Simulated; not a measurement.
# Simulated STM of Pb(533), part 4 of 4

Wanted: filled- and empty-state images of Pb(533).

Plane-wave DFT, PBE-D3(BJ), built-in PAW (the session's first sound run).

So far, work function, upper face (eV): step 2 (relaxation, PBE D3(BJ)) 3.76; step 3 (band densities for the images, PBE D3(BJ)) 3.80; step 4 (another functional: hamiltonian.xc = "lda") 4.11; step 5 (another functional: hamiltonian.xc = "r2scan") 3.85.

**6. The same run with other settings**

This step: plane-wave DFT, PBE-D3(BJ), built-in PAW; Tersoff-Hamann images.

A run with a changed input: it repeats the earlier run that gave the images with kpoints.mp_grid.grid from [18, 6, 1] to [5, 2, 1]; its output block differs too.

The input, input.yaml:

```yaml
crystal:
  lattice:
    - [3.50017857, -8.0e-10, 0.0]
    - [-1.7500892825, 11.4761028904, 0.0]
    - [0.0, 0.0, 24.5486792315]
  atoms:
    - { symbol: Pb, position: [0.11627907, 0.23255814, 0.3462508072] }
    - { symbol: Pb, position: [0.488372095, 0.97674419, 0.3770006458] }
    - { symbol: Pb, position: [0.860465115, 0.72093023, 0.4077504843] }
    - { symbol: Pb, position: [0.2290404239, 0.4624856642, 0.4357074085] }
    - { symbol: Pb, position: [0.6006035298, 0.2075880147, 0.4676810076] }
    - { symbol: Pb, position: [0.9737013555, 0.9492921193, 0.4984808469] }
    - { symbol: Pb, position: [0.3463680033, 0.6898023695, 0.5276049409] }
    - { symbol: Pb, position: [0.7221491795, 0.4344628304, 0.5599723329] }
    - { symbol: Pb, position: [0.0882822543, 0.1736135143, 0.5885388251] }
    - { symbol: Pb, position: [0.4581787741, 0.9193743519, 0.6212636525] }
    - { symbol: Pb, position: [0.8343985046, 0.6736252219, 0.6445537337] }
kpoints:
  mp_grid: { grid: [5, 2, 1] }
hamiltonian:
  xc: pbe
  dispersion: d3bj
scf:
  occupations: { method: fermi_dirac, width: 0.05 }
  convergence: { dr2_threshold: 1.0e-09 }
  n_extra_bands: 23
efield:
  axis: 3
  dipole_correction: true
  ramp_position: 0.97
  ramp_width: 0.06
output:
  band_densities: [{ e_range: [-0.7, 0] }, { e_range: [0, 0.7] }]
  write_potential: true
  write_density: true
  volumetric_format: npy
```

The run is started by

```sh
$ dft run input.yaml --threads 4 --pin off --max-ram 6144MiB --backend cpu --events-out ev --progress --plain --runs-dir out
```

Numbers of over 12 decimals in the logs are rounded to 6 here.

The program printed:

```text
[...]
Crystal: 11 atoms, lattice volume = 986.081 Å³
Basis set: ecut = 420 eV, 19229 PW (Γ)
Bands: 100, of which v1, the nominal top of the filled ones, is band 77 counted from 1 (76 counted from 0)
Symmetry: 1 space group operations
[...]
k-points: 6 of 10 (time reversal used)
[...]
SCF iter   1: F=—  HF=-130971.840064 eV  |F-HF|=—  |Δ(HF+E_count)|=         —  Δρ=1.56e-3  dr2=1.42e-1  ethr=1.77e-3  p=-0.004 e·Å  D=-7.12e-4 V/Å  ΔV_dip=0.02 eV  dr2_dipole=1.57e-3  V_vac-E_F(+/−)=3.77/3.76 eV  ⟨swp⟩=6.8  Hψ=2416  notcnv=0  defer=43
[...]
SCF iter  10: F=-130971.825625 eV  HF=-130971.825625 eV  |F-HF|=2.91e-11  |Δ(HF+E_count)|=  5.38e-10  Δρ=9.48e-8  dr2=2.39e-10  ethr=1.00e-12  p=-0.007 e·Å  D=-1.31e-3 V/Å  ΔV_dip=0.03 eV  dr2_dipole=6.13e-12  V_vac-E_F(+/−)=3.85/3.82 eV  ⟨swp⟩=16.3  Hψ=3046  notcnv=0
SCF 1 converged in 10 iterations: F = -130971.825625 eV  dr2 = 2.39e-10
[...]
SCF converged after 10 iterations
Free energy (F): -130971.825625 eV
[...]
Internal energy: -130971.734525 eV  (E = F + TS)
E sigma→0 (E₀):  -130971.780075 eV
Entropy (-TS):   -0.091100 eV (-8.282 meV/atom)
Fermi energy:    1.148960 eV
Dipole field:    D = -0.001311 V/Å  (p = -0.007143 e·Å, saw-weighted, corrected)
Work function:   Φ+ = 3.8549 eV   Φ− = 3.8227 eV
[...]
--- Band table (eV; the first three rows and the last of 6) ---
  k-point 0: bands = [... 73 lower, 0.9861, 1.6630, 1.7058, 1.9608, 2.1917, 2.6489, 2.9969, 3.7582, ... 19 higher]
  k-point 1: bands = [... 73 lower, 0.4714, 0.8373, 1.5568, 1.8616, 2.3126, 2.9770, 3.5233, 3.6031, ... 19 higher]
  k-point 2: bands = [... 73 lower, 0.8464, 1.0790, 1.1343, 1.4367, 1.7858, 2.0781, 2.4100, 2.4876, ... 19 higher]
  k-point 5: bands = [... 73 lower, -0.4309, -0.0687, 0.1032, 0.6581, 0.7653, 1.1257, 1.2330, 1.3050, ... 19 higher]
--- Band densities, each state counted as filled ---
  window                                       electrons  max residual (eV)  cut levels
  e_range: [-0.7, 0]                            6.000000             3.9e-6           0
  e_range: [0, 0.7]                             3.400000             1.2e-4           0
```

Run time: 11 s. Hardware: 4 threads of Intel Xeon 6975P-C (Granite Rapids), shared host; peak memory 2.2 GiB.

| quantity | this run | earlier run | difference |
| --- | --- | --- | --- |
| work function, upper face (eV) | 3.855 | 3.798 | 0.057 |
| work function, lower face (eV) | 3.823 | 3.771 | 0.052 |
| dipole along the normal (e·Å) | -0.007143 | -0.005944 | -0.0012 |
| decay constant at -0.7 V (Å⁻¹) | 1.057 | 1.054 | 0.0035 |
| corrugation at -0.7 V, setpoint from 3.5 Å (Å) | 1.611 | 1.686 | -0.075 |
| decay constant at +0.7 V (Å⁻¹) | 0.9995 | 0.9750 | 0.024 |
| corrugation at +0.7 V, setpoint from 3.5 Å (Å) | 1.460 | 1.700 | -0.24 |

What moves beyond 0.01 in its unit (for the dipole 0.5 % and 5e-5 e·Å, for corrugations under 0.1 Å a tenth of their size): corrugation at +0.7 V, setpoint from 3.5 Å (-0.24 Å), dipole along the normal (-0.0012 e·Å), corrugation at -0.7 V, setpoint from 3.5 Å (-0.0752 Å), work function, upper face (+0.0571 eV) and work function, lower face (+0.0517 eV), among others.

The change shows in the results, which are not taken further.

**7. The same run with other settings**

An input spoilt on purpose, to show how the run answers: it repeats the earlier run that gave the images with crystal.lattice to [[6.6143788, -0.0, 0.0], [-3.30718939, 21.68669116, 0.0], [0.0, 0.0, 46.39027986]], and scf.max_iter set to 100; its output block differs too.

The cell differs from the one that the last finished run ended in (a 3.500 → 6.614 Å, b 11.609 → 21.937 Å, c 24.549 → 46.390 Å).

input.yaml: that of step 6 with these lines changed.

```diff
@@ -2,5 +2,5 @@
   lattice:
-    - [3.50017857, -8.0e-10, 0.0]
-    - [-1.7500892825, 11.4761028904, 0.0]
-    - [0.0, 0.0, 24.5486792315]
+    - [6.6143788, 0.0, 0.0]
+    - [-3.30718939, 21.68669116, 0.0]
+    - [0.0, 0.0, 46.39027986]
   atoms:
@@ -18,3 +18,3 @@
 kpoints:
-  mp_grid: { grid: [5, 2, 1] }
+  mp_grid: { grid: [18, 6, 1] }
 hamiltonian:
@@ -26,2 +26,3 @@
   n_extra_bands: 23
+  max_iter: 100
 efield:
```

The program printed:

```text
scf.n_extra_bands = 23 over 77 filled bands (N_el = 154.0): the run solves 100 bands
Engine: dft, x86_64-unknown-linux-gnu
Pseudopotentials: kind: paw
Pseudopotential: Pb, paw, valence charge 14, recommended cutoff 420 eV (normal), Pb.paw
Functional definition: PBE
  parameter kappa = 0.804
  parameter beta = 0.066725
  exchange = pbe_x(kappa = kappa, mu = beta*pi^2/3)
  correlation = pbe_c(beta = beta)
name one with --spill-dir DIR, on a local disk that has 9.70 GiB free on top of a fifth of its size, which is kept free (a 1 TiB disk: 214.50 GiB free)
with nothing else changed it takes a maximum of at least 12.35 GiB, with nothing to spare, and 13.58 GiB leaves up to a tenth: --max-ram 13.58GiB where that set the maximum, else more of the term that did, and with no share typed, where 13.58 GiB is over 0.88 of the host's memory or its container's limit, a share of 0.88 or more that holds the maximum too (--max-ram-frac F), where one does; The budget is ten eleventh [...]
```

Elapsed: 2.1 s, on 4 threads; peak memory 0.9 GiB.

The program refused the input before any cycle.

The fault put into the input: a lattice typed in bohr.

**8. Summary of results**

- work function: 3.80 eV
- filled states, sample bias -0.2 V, setpoint the mean density at 3.5 Å: corrugation 1.7 Å, highest 0.7 Å off the nearest upper atom (Pb)
- filled states, sample bias -0.7 V, setpoint the mean density at 3.5 Å: corrugation 1.7 Å, highest 0.7 Å off the nearest upper atom (Pb)
- filled states, sample bias -1.5 V, setpoint the mean density at 3.5 Å: corrugation 1.6 Å, highest over Pb
- empty states, sample bias +0.2 V, setpoint the mean density at 3.5 Å: corrugation 1.4 Å, highest over Pb
- empty states, sample bias +0.7 V, setpoint the mean density at 3.5 Å: corrugation 1.7 Å, highest over Pb
- empty states, sample bias +1.5 V, setpoint the mean density at 3.5 Å: corrugation 1.7 Å, highest over Pb

In words: The bright spots lie over a point to the side of Pb or, by bias and height, over Pb in the filled states and over Pb in the empty states, with corrugations from 1.4 to 1.7 Å. Between 3 and 5 Å the density falls as exp(−2κz) with κ from 0.95 to 1.08 Å⁻¹, so the current drops by a factor of 6.6 to 8.7 per ångström. On this stepped face the corrugation is mostly the profile of the step. The Tersoff-Hamann model takes an s-wave tip and leaves out forces between tip and sample. The in-plane cell was held at the value typed in, not relaxed. Spin-orbit coupling is left out, which matters for the bands of elements this heavy.

[Logs are printed without paths, hosts, clocks, repeated set-up lines and the standing remarks that a program may print on its own settings, such as how far it seeks lower states.]

[Hosts, paths, dates, database ids (printed as entryN), source tags and the programs' standing remarks are cut or masked in the printed files.]
